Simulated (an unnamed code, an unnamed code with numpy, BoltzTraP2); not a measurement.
# Band extrema and thermoelectric coefficients of Sr2TeO (invented, alpha-NaFeO2 type), part 2 of 3

Wanted: the gap, valleys, effective masses and constant-relaxation-time transport of Sr2TeO (invented, alpha-NaFeO2 type).

unnamed code; DFT PBEsol, scalar-relativistic, plane waves, PAW.

So far, gap on the ground-state mesh (eV): step 2 (a first look on a coarse mesh) 1.49; step 3 (relaxing cell and atoms) 0.883; step 4 (relaxing cell and atoms, k-mesh 9×9×9, smearing width 0.02 eV) 0.879. The relaxed cell has a = 4.075, c = 20.973 Å (conventional setting).

### Step 5. Tighter thresholds

The runs that follow take small differences, which need a base closer to rest than an ordinary relaxation gives.

The input, input.yaml:

```yaml
crystal:
  lattice:
    - [2.0377119511, 1.1764735435, 6.99087585]
    - [-2.0377119511, 1.1764735435, 6.99087585]
    - [0.0, -2.352947087, 6.99087585]
  atoms:
    - { symbol: O, position: [1.0, 0.0, 0.0] }
    - { symbol: Te, position: [0.5, 0.5, 0.5] }
    - { symbol: Sr, position: [0.268271755, 0.268271755, 0.268271755] }
    - { symbol: Sr, position: [0.731728245, 0.731728245, 0.731728245] }
kpoints:
  mp_grid: { grid: [9, 9, 9] }
hamiltonian:
  xc: pbesol
scf:
  occupations: { method: fixed }
output:
  forces: true
  stress: true
  eigenvalues: true
relax:
  adjacent_minimum: "off"
  f_tol: 0.001
  max_steps: 60
  cell: { stress_tol: 0.01 }
```

Started as:

```console
$ dft run input.yaml --threads 2 --pin off --max-ram 5120MiB --backend cpu --events-out ev --progress --plain --runs-dir out
```

Numbers of over 12 decimals in the logs are rounded to 6 here.

The program printed:

```text
[...]
Crystal: 4 atoms, lattice volume = 100.556 Å³
Basis set: ecut = 420 eV, 1967 PW (Γ), FFT grids on a1−a3, a2−a3, a3, exchange–correlation on 60×60×100 points (8 copies of the dense FFT grid, shifted against one another)
Bands: 26, of which v1, the nominal top of the filled ones, is band 21 counted from 1 (20 counted from 0)
Symmetry: 12 space group operations
[...]
cell:  # Å, volume = 100.5477 Å³
    - [2.037417, 1.176303, 6.992330]
    - [-2.037417, 1.176303, 6.992330]
    - [0, -2.352606, 6.992330]
  atoms:
    - { symbol: O, position: [1.000000, -5.551115123125783e-17, 5.551115123125783e-17] }
    - { symbol: Te, position: [0.5, 0.5, 0.500000] }
    - { symbol: Sr, position: [0.268269, 0.268269, 0.268269] }
    - { symbol: Sr, position: [0.731731, 0.731731, 0.731731] }
[key lines of the parts left out:]
SCF converged after 6 iterations
Free energy (F): -14452.280229 eV
Fermi energy:    9.031258 eV
P = ⅓ Tr σ = -0.0007 GPa (-0.007 kbar)
```

The job ended after 22 s (2 threads of Intel Xeon Platinum 8488C (Sapphire Rapids), shared host; peak memory 0.57 GiB; 42 s of CPU time).

Little changed from the start: no atom moved by 0.005 Å and no cell edge by 0.1 %.

Numbers from this step:

```yaml
pressure: -6.82e-4 GPa
gap_on_the_ground_state_mesh: 0.8768 eV
direct_gap_on_the_ground_state_mesh: 1.035 eV
```

### Step 6. Bands over the whole zone

A mesh of 18×18×18 points at fixed density shows where the extrema lie and feeds the interpolation.

The input, input.yaml:

```yaml
crystal:
  lattice:
    - [2.0374168227, 1.176303151, 6.9923302999]
    - [-2.0374168227, 1.176303151, 6.9923302999]
    - [0.0, -2.3526063021, 6.9923302999]
  atoms:
    - { symbol: O, position: [1.0, 0.0, 0.0] }
    - { symbol: Te, position: [0.5, 0.5, 0.5] }
    - { symbol: Sr, position: [0.2682691391, 0.2682691391, 0.2682691391] }
    - { symbol: Sr, position: [0.7317308609, 0.7317308609, 0.7317308609] }
kpoints:
  mp_grid: { grid: [9, 9, 9] }
  band_path:
    path:
      - [[0.0, 0.0, 0.0], [0.5, 0.5, 0.5], [0.81446631, 0.18553369, 0.5]]
      - [[0.5, -0.18553369, 0.18553369], [0.5, 0.0, 0.0], [0.0, 0.0, 0.0], [0.34276685, -0.34276685, 0.0]]
      - [[0.65723315, 0.0, 0.34276685], [0.5, 0.0, 0.5], [0.0, 0.0, 0.0]]
    npoints: 8
hamiltonian:
  xc: pbesol
scf:
  occupations: { method: gaussian, width: 0.01 }
  n_extra_bands: 10
output:
  eigenvalues: true
  boltztrap: { nscf_kmesh: [18, 18, 18] }
checkpoint:
  read: start.run
  write: ck
  compress: false
  write_wavefunctions: false
  write_every: 100000
```

The program printed:

```text
Warning: checkpoint.read: basis.xc_grid differs: saved 2, current 1 (points along each axis for each point of the dense box; where the key is left out runs that use forces, runs that use the stress, dielectric runs by a finite field, finite-displacement phonons, runs of phonons.displacement_patterns under a GGA or a meta-GGA, phonons by method: dfpt, dielectric runs by the response, runs on support functions, runs on [...]
[...]
Crystal: 4 atoms, lattice volume = 100.548 Å³
Basis set: ecut = 420 eV, 1967 PW (Γ), FFT grids on a1−a3, a2−a3, a3
Bands: 31, of which v1, the nominal top of the filled ones, is band 21 counted from 1 (20 counted from 0)
Symmetry: 12 space group operations
[...]
k-points: 85 of 729
[...]
SCF iter   7: F=-14452.280239 eV  HF=-14452.280239 eV  |F-HF|=0.00e0  |Δ(HF+E_count)|=  5.46e-12  Δρ=1.59e-8  dr2=1.66e-13  ethr=1.00e-12  ⟨swp⟩=1.0  Hψ=5632  notcnv=0
SCF 1 converged in 7 iterations: F = -14452.280239 eV  dr2 = 1.66e-13
[...]
NSCF: frozen V_eff on 59 k-points
[...]
SCF converged after 7 iterations
Free energy (F): -14452.280239 eV
[...]
Internal energy: -14452.280239 eV  (E = F + TS)
E sigma→0 (E₀):  -14452.280239 eV
Fermi energy:    9.469609 eV
[...]
--- Band table (eV; the first three rows and the last of 85) ---
  k-point 0: bands = [... 17 lower, 5.9887, 7.3896, 9.0313, 9.0313, 10.0662, 12.0768, 12.0768, 12.4418, ... 6 higher]
  k-point 1: bands = [... 17 lower, 6.0114, 7.2784, 8.3463, 8.8742, 10.3732, 11.7092, 12.3836, 12.7009, ... 6 higher]
  k-point 2: bands = [... 17 lower, 6.0632, 7.0285, 7.3197, 8.5585, 10.8938, 11.2933, 12.6217, 12.8302, ... 6 higher]
  k-point 84: bands = [... 17 lower, 6.0446, 6.4624, 8.3114, 8.7595, 11.0133, 11.9072, 12.4389, 12.5826, ... 6 higher]
```

Wall time 26 s (2 threads); peak memory 1 GiB.

Electronic bands along the path, in eV, zero at the Fermi level of the run; v1 is the highest filled band, c1 the lowest empty one:

```csv
point,v4,v3,v2,v1,c1,c2,c3,c4
Γ,-3.48,-2.08,-0.44,-0.44,0.60,2.61,2.61,2.97
halfway,-3.46,-2.71,-0.53,-0.53,1.19,2.55,2.79,2.79
T,-3.44,-3.44,-0.62,-0.62,1.56,2.67,3.06,3.06
halfway,-3.37,-2.50,-2.37,-1.40,1.31,2.30,2.56,3.54
H2,-3.22,-2.85,-2.83,-2.63,1.81,2.72,2.91,3.92
jump to H0,-3.22,-2.85,-2.83,-2.63,1.81,2.72,2.91,3.92
halfway,-3.27,-3.13,-2.60,-2.15,1.79,2.11,3.56,3.65
L,-3.33,-3.12,-2.71,-1.36,1.37,1.82,3.14,4.17
halfway,-3.39,-2.56,-2.31,-0.99,1.50,1.80,3.07,3.41
Γ,-3.48,-2.08,-0.44,-0.44,0.60,2.61,2.61,2.97
halfway,-3.31,-2.69,-2.53,-1.44,1.85,1.90,3.08,3.33
S0,-3.20,-2.90,-2.82,-2.63,1.85,2.69,2.92,3.92
jump to S2,-3.20,-2.90,-2.82,-2.63,1.85,2.69,2.92,3.92
halfway,-3.25,-2.99,-2.50,-2.09,1.05,2.90,3.29,4.25
F,-3.29,-3.07,-2.37,-1.31,0.40,3.08,3.42,4.07
halfway,-3.38,-2.66,-2.43,-1.05,1.36,2.56,2.70,3.51
Γ,-3.48,-2.08,-0.44,-0.44,0.60,2.61,2.61,2.97
```

The path shows an indirect gap of 0.84 eV (valence top at Γ, conduction bottom at F). The least direct gap is 1.03 eV.

### Step 7. Effective masses

Central differences along 13 directions give the curvature at each extremum. Two step lengths are used, which the caption names.

input.yaml, the sections that differ from step 6:

```yaml
kpoints:
  mp_grid: { grid: [9, 9, 9] }
output:
  eigenvalues: true
  eigenstates:
    kpoints:
      - [0.0, -0.5, -0.5]
      - [0.00259412, -0.50259412, -0.5]
      - [0.001497716, -0.498502284, -0.502995431]
      - [0.008902911, -0.491097089, -0.491097089]
      - [0.002893365, -0.500775275, -0.50211809]
      - [0.000775275, -0.502893365, -0.49788191]
      - [0.008129629, -0.495539011, -0.493704691]
      - [-0.004460989, -0.508129629, -0.506295309]
      [... 151 more points cut here ...]
# crystal, hamiltonian, scf, checkpoint: as in step 6
```

The program printed:

```text
[...]
Crystal: 4 atoms, lattice volume = 100.548 Å³
Basis set: ecut = 420 eV, 1967 PW (Γ), FFT grids on a1−a3, a2−a3, a3
Bands: 31, of which v1, the nominal top of the filled ones, is band 21 counted from 1 (20 counted from 0)
Symmetry: 12 space group operations
[...]
k-points: 85 of 729
[...]
SCF iter   7: F=-14452.280239 eV  HF=-14452.280239 eV  |F-HF|=0.00e0  |Δ(HF+E_count)|=  5.46e-12  Δρ=1.59e-8  dr2=1.66e-13  ethr=1.00e-12  ⟨swp⟩=1.0  Hψ=5632  notcnv=0
SCF 1 converged in 7 iterations: F = -14452.280239 eV  dr2 = 1.66e-13
[...]
SCF converged after 7 iterations
Free energy (F): -14452.280239 eV
[...]
Internal energy: -14452.280239 eV  (E = F + TS)
E sigma→0 (E₀):  -14452.280239 eV
Fermi energy:    9.469609 eV
[...]
--- Band table (eV; the first three rows and the last of 85) ---
  k-point 0: bands = [... 17 lower, 5.9887, 7.3896, 9.0313, 9.0313, 10.0662, 12.0768, 12.0768, 12.4418, ... 6 higher]
  k-point 1: bands = [... 17 lower, 6.0114, 7.2784, 8.3463, 8.8742, 10.3732, 11.7092, 12.3836, 12.7009, ... 6 higher]
  k-point 2: bands = [... 17 lower, 6.0632, 7.0285, 7.3197, 8.5585, 10.8938, 11.2933, 12.6217, 12.8302, ... 6 higher]
  k-point 84: bands = [... 17 lower, 6.0446, 6.4624, 8.3114, 8.7595, 11.0133, 11.9072, 12.4389, 12.5826, ... 6 higher]
```

Wall time 10 s (2 threads); peak memory 0.56 GiB.

Numbers from this step:

```
gap                             : 0.8402 eV
least direct gap at the extrema : 1.035 eV
```

Principal masses from central differences at 0.008 and 0.03 1/Å; none where several bands meet, where no mass tensor could be fitted or where the gap at the point is too small for a parabola. Band extrema:

```csv
band,point,k1,k2,k3,valleys in the zone,degeneracy,E - E_VBM (eV),direct gap there (eV),m1 (m_e),m2 (m_e),m3 (m_e),DOS mass of one valley (m_e),conductivity mass (m_e),non-parabolicity (1/eV)
conduction,F,0,-0.5,-0.5,3,1,0.8402,1.714,0.231,0.387,1.48,0.51,0.395,-
conduction,Γ,0,0,0,1,1,1.035,1.035,0.218,0.36,0.36,0.305,0.296,-
valence,Γ,0,0,0,1,2,0,1.035,-,-,-,-,-,-
```

Cartesian directions of the cell. Directional masses, by row:

```csv
band,point,branch from the edge,offset from the edge (eV),m along 100 (m_e),m along 010 (m_e),m along 001 (m_e),m along 110 (m_e),m along 101 (m_e),m along 011 (m_e),m along 111 (m_e)
conduction,F,1,0,0.474,0.278,0.529,0.638,0.831,0.438,1.19
conduction,Γ,1,0,0.36,0.36,0.218,0.36,0.272,0.272,0.296
valence,Γ,1,0,0.807,0.808,1.62,0.808,1.1,0.89,1.12
valence,Γ,2,0,0.161,0.161,1.62,0.161,0.291,0.31,0.223
```

The band alignment (eV, zero at the valence-band maximum):

```csv
,energy (eV)
conduction F,0.84
conduction Γ,1.03
valence Γ,0.00
valence Γ,0.00
```

The refined gap is 0.840 eV, 37 meV under the value on the ground-state mesh, which misses an extremum. Spin–orbit coupling is left out, and with these heavy atoms it can move the edges and change the masses.

### Step 8. Transport from the interpolated bands

The bands are interpolated by star functions and summed on a fine mesh. With rigid bands and one relaxation time τ, the Seebeck coefficient is free of τ and the conductivities scale with it.

This step: DFT PBEsol, scalar-relativistic, plane waves, PAW (unnamed code with numpy post-processing).

This step gave:

```yaml
hole_density_of_states_mass_at_300_k: 1.26 m_e, all valleys
electron_density_of_states_mass_at_300_k: 1.09 m_e, all valleys; rough where light
gap_used: 0.8402 eV
```

Rigid bands, constant relaxation time; rows that the mesh does not resolve are left out; y agrees with x. Transport, by row, the first 40 of 48 rows:

```csv
T (K),"doping (cm^-3, + holes)",mu - E_VBM (eV),S x (uV/K),S z (uV/K),sigma/tau x (1/(Ω m s)),sigma/tau z (1/(Ω m s)),kappa_e/tau x (W/(m K s)),kappa_e/tau z (W/(m K s)),S² sigma/tau x (W/(m K² s)),S² sigma/tau z (W/(m K² s)),"R_H, B along z (cm³/C)",Lorenz number (1e-8 V²/K²),conductivity mass (m_e),minority/majority carriers,mean S with tau ~ 1/DOS (uV/K)
300,-1.00e21,1.139,-35.3,-40.8,5.97e19,4.75e19,4.25e14,3.40e14,7.45e10,7.90e10,-0.00496,2.38,0.507,2.60e-21,-15.6
300,-3.00e20,0.9817,-70.7,-74.4,2.06e19,1.47e19,1.39e14,1.02e14,1.03e11,8.15e10,-0.0159,2.26,0.454,3.80e-18,-42.2
300,-1.00e20,0.9027,-129.1,-132.1,7.28e18,5.06e18,4.47e13,3.18e13,1.21e11,8.82e10,-0.047,2.06,0.431,2.40e-16,-92.3
300,-3.00e19,0.8511,-215.6,-218.1,2.24e18,1.54e18,1.28e13,9.05e12,1.04e11,7.33e10,-0.156,1.92,0.421,6.00e-15,-171.8
300,-1.00e19,0.8164,-304.6,-307,7.54e17,5.16e17,4.20e12,2.95e12,6.99e10,4.87e10,-0.466,1.87,0.418,6.80e-14,-258
300,-3.00e18,0.7831,-406.3,-408.6,2.27e17,1.55e17,1.25e12,8.78e11,3.74e10,2.59e10,-1.55,1.85,0.417,8.30e-13,-358.5
300,-1.00e18,0.754,-500.3,-502.7,7.57e16,5.18e16,4.16e11,2.92e11,1.89e10,1.31e10,-4.66,1.84,0.416,7.60e-12,-452.3
300,-1.00e17,0.6942,-698.5,-700.8,7.57e15,5.18e15,4.15e10,2.92e10,3.69e9,2.54e9,-46.6,1.84,0.416,7.70e-10,-650.3
300,1.00e17,0.1518,726.1,705.3,5.37e15,1.34e15,3.13e10,6.03e9,2.83e9,6.64e8,107,1.89,0.7,7.70e-10,665.2
300,1.00e18,0.092,527.9,507.1,5.37e16,1.33e16,3.13e11,6.03e10,1.50e10,3.43e9,10.7,1.9,0.7,7.70e-12,467.2
300,3.00e18,0.0632,433.8,412.9,1.61e17,3.99e16,9.42e11,1.81e11,3.03e10,6.80e9,3.55,1.9,0.701,8.40e-13,373.2
300,1.00e19,0.0304,331.9,310.6,5.36e17,1.32e17,3.16e12,6.01e11,5.90e10,1.27e10,1.06,1.92,0.703,7.00e-14,272
300,3.00e19,-0.0027,242.3,220.1,1.60e18,3.84e17,9.60e12,1.79e12,9.38e10,1.86e10,0.352,1.96,0.709,6.50e-15,183.9
300,1.00e20,-0.0488,154.7,128.6,5.20e18,1.16e18,3.29e13,5.66e12,1.24e11,1.92e10,0.104,2.06,0.731,3.30e-16,99.4
300,3.00e20,-0.1119,94.7,56.3,1.47e19,2.66e18,9.94e13,1.35e13,1.32e11,8.44e9,0.0344,2.21,0.791,9.60e-18,43.1
300,1.00e21,-0.2226,50.8,-13.9,4.28e19,3.39e18,2.93e14,2.15e13,1.10e11,6.52e8,0.0106,2.27,0.949,4.00e-20,32.9
600,-1.00e21,1.129,-69.1,-78.2,5.81e19,4.68e19,7.75e14,6.39e14,2.78e11,2.86e11,-0.005,2.24,0.518,3.80e-11,-32.9
600,-3.00e20,0.9641,-129.6,-137.8,1.98e19,1.46e19,2.43e14,1.89e14,3.32e11,2.77e11,-0.0161,2.08,0.469,3.10e-9,-85.4
600,-1.00e20,0.8701,-206.4,-213.4,6.90e18,4.94e18,7.94e13,6.07e13,2.94e11,2.25e11,-0.0478,1.95,0.451,5.70e-8,-158.1
600,-3.00e19,0.7937,-303,-309.5,2.11e18,1.50e18,2.34e13,1.78e13,1.94e11,1.43e11,-0.158,1.89,0.444,8.30e-7,-252.4
600,-1.00e19,0.7327,-395.5,-401.9,7.07e17,5.00e17,7.78e12,5.90e12,1.11e11,8.08e10,-0.475,1.87,0.442,8.10e-6,-344.1
600,-3.00e18,0.669,-498.3,-504.8,2.12e17,1.50e17,2.35e12,1.77e12,5.28e10,3.83e10,-1.58,1.88,0.441,9.20e-5,-446.7
600,-1.00e18,0.6118,-591.8,-598.9,7.09e16,5.01e16,8.59e11,6.03e11,2.48e10,1.80e10,-4.73,2.02,0.441,8.40e-4,-540.5
600,-1.00e17,0.4964,-696.8,-767.6,8.02e15,5.47e15,8.27e11,2.00e11,3.90e9,3.22e9,-36.8,14.4,-,0.072,-686
600,1.00e17,0.3607,650.9,265.9,5.86e15,1.38e15,1.08e12,5.49e11,2.48e9,97900000,74.7,34.4,-,0.072,484.1
600,1.00e18,0.2453,630,571.1,4.93e16,9.25e15,6.86e11,1.34e11,1.96e10,3.02e9,10.5,2.33,0.784,8.40e-4,557.3
600,3.00e18,0.1883,537.5,483.8,1.48e17,2.76e16,1.73e12,1.88e11,4.27e10,6.45e9,3.51,1.89,0.786,9.30e-5,466.2
600,1.00e19,0.1251,434.7,381.2,4.91e17,9.10e16,5.66e12,5.41e11,9.28e10,1.32e10,1.05,1.84,0.787,8.20e-6,363.8
600,3.00e19,0.0656,342,287.4,1.47e18,2.67e17,1.69e13,1.57e12,1.72e11,2.20e10,0.351,1.85,0.793,8.60e-7,271.7
600,1.00e20,-0.0057,244.5,186.1,4.81e18,8.18e17,5.62e13,4.95e12,2.88e11,2.83e10,0.105,1.87,0.81,6.50e-8,176.3
600,3.00e20,-0.0856,164.8,96.5,1.38e19,1.95e18,1.65e14,1.27e13,3.76e11,1.81e10,0.0349,1.93,0.855,4.60e-9,103.6
600,1.00e21,-0.2131,92.3,4.5,4.19e19,3.04e18,5.18e14,2.81e13,3.57e11,60300000,0.0105,2.04,0.974,1.20e-10,61.1
900,-1.00e21,1.111,-99.2,-111.4,5.57e19,4.58e19,1.02e15,8.87e14,5.49e11,5.68e11,-0.00508,2.07,0.538,1.40e-7,-51.9
900,-3.00e20,0.9332,-174.1,-185.9,1.87e19,1.43e19,3.22e14,2.67e14,5.68e11,4.94e11,-0.0164,1.96,0.49,4.70e-6,-121.7
900,-1.00e20,0.819,-257.9,-269,6.49e18,4.83e18,1.08e14,8.80e13,4.32e11,3.50e11,-0.0488,1.89,0.475,6.10e-5,-203.4
900,-3.00e19,0.7149,-356.8,-368.1,1.98e18,1.46e18,3.40e13,2.64e13,2.52e11,1.98e11,-0.162,1.94,0.469,7.80e-4,-301.6
900,-1.00e19,0.6271,-443.7,-459.8,6.70e17,4.91e17,1.64e13,9.47e12,1.32e11,1.04e11,-0.474,2.56,0.465,0.0072,-391.3
900,-3.00e18,0.5378,-484.2,-546.7,2.24e17,1.59e17,2.04e13,5.01e12,5.26e10,4.75e10,-1.27,8.38,-,0.071,-461.1
900,-1.00e18,0.4779,-360,-571.1,1.22e17,7.61e16,3.29e13,5.91e12,1.58e10,2.48e10,-1.41,24.9,-,0.33,-426.5
900,-1.00e17,0.4395,-137.5,-532.5,9.78e16,4.97e16,4.02e13,7.86e12,1.85e9,1.41e10,-0.169,40,-,0.89,-301.3
```

Mean of the diagonal. Seebeck coefficient against p-type doping:

```csv
p-type doping (cm^-3),300 K (μV/K),600 K (μV/K),900 K (μV/K)
1.0e17,719,523,-218
1.0e18,521,610,23.2
3.0e18,427,520,326
1.0e19,325,417,435
3.0e19,235,324,370
1.0e20,146,225,272
3.0e20,81.9,142,183
1.0e21,29.2,63,93.2
```

Density of states against energy, zero at the valence-band maximum; read off at these points:

energy (eV), density of states (states/eV/cell) and a bar:
```
    -1.50       1.21 ##########
    -1.40       1.21 ##########
    -1.30       1.24 ##########
    -1.20       1.36 ###########
    -1.10       1.60 #############
    -1.00       1.66 ##############
    -0.92       2.51 #####################
    -0.90       2.50 #####################
    -0.80       1.68 ##############
    -0.70       1.39 ###########
    -0.60       1.18 ##########
    -0.50       1.04 #########
    -0.40       1.01 ########
    -0.30       0.89 #######
    -0.20       0.83 #######
    -0.10       0.38 ###
     0.00       0.03 
     0.10       0.00 
     0.20       0.00 
     0.30       0.00 
     0.40       0.00 
     0.50       0.00 
     0.60       0.00 
     0.70       0.00 
     0.80       0.00 
     0.90       0.19 ##
     1.00       0.35 ###
     1.10       0.50 ####
     1.20       0.69 ######
     1.30       0.89 #######
     1.40       1.14 #########
     1.50       1.45 ############
     1.60       2.17 ##################
     1.70       2.93 ########################
     1.74       3.64 ##############################
     1.80       2.65 ######################
     1.90       2.08 #################
     2.00       1.84 ###############
     2.10       1.21 ##########
     2.20       0.87 #######
     2.30       1.22 ##########
```

The hot, lightly doped rows show conduction by both carriers. Its onset is set by the gap, which a semilocal level does not get right.

Settings: bands on 18×18×18 points, 3242 star functions (5 a point), sums on 120×120×120; no shift of the gap.

The thermal density-of-states mass of electrons, 1.1 mₑ, agrees with 1.1 mₑ from the curvature and the valley count.

[end of part 2 of 3]

[Launcher and loader lines and one remark on files are left out of these logs.]

[Logs are printed without paths, hosts, clocks, repeated set-up lines and the standing remarks that a program may print on its own settings, such as how far it seeks lower states.]

[Hosts, paths, dates, database ids (printed as entryN), source tags and the programs' standing remarks are cut or masked in the printed files.]
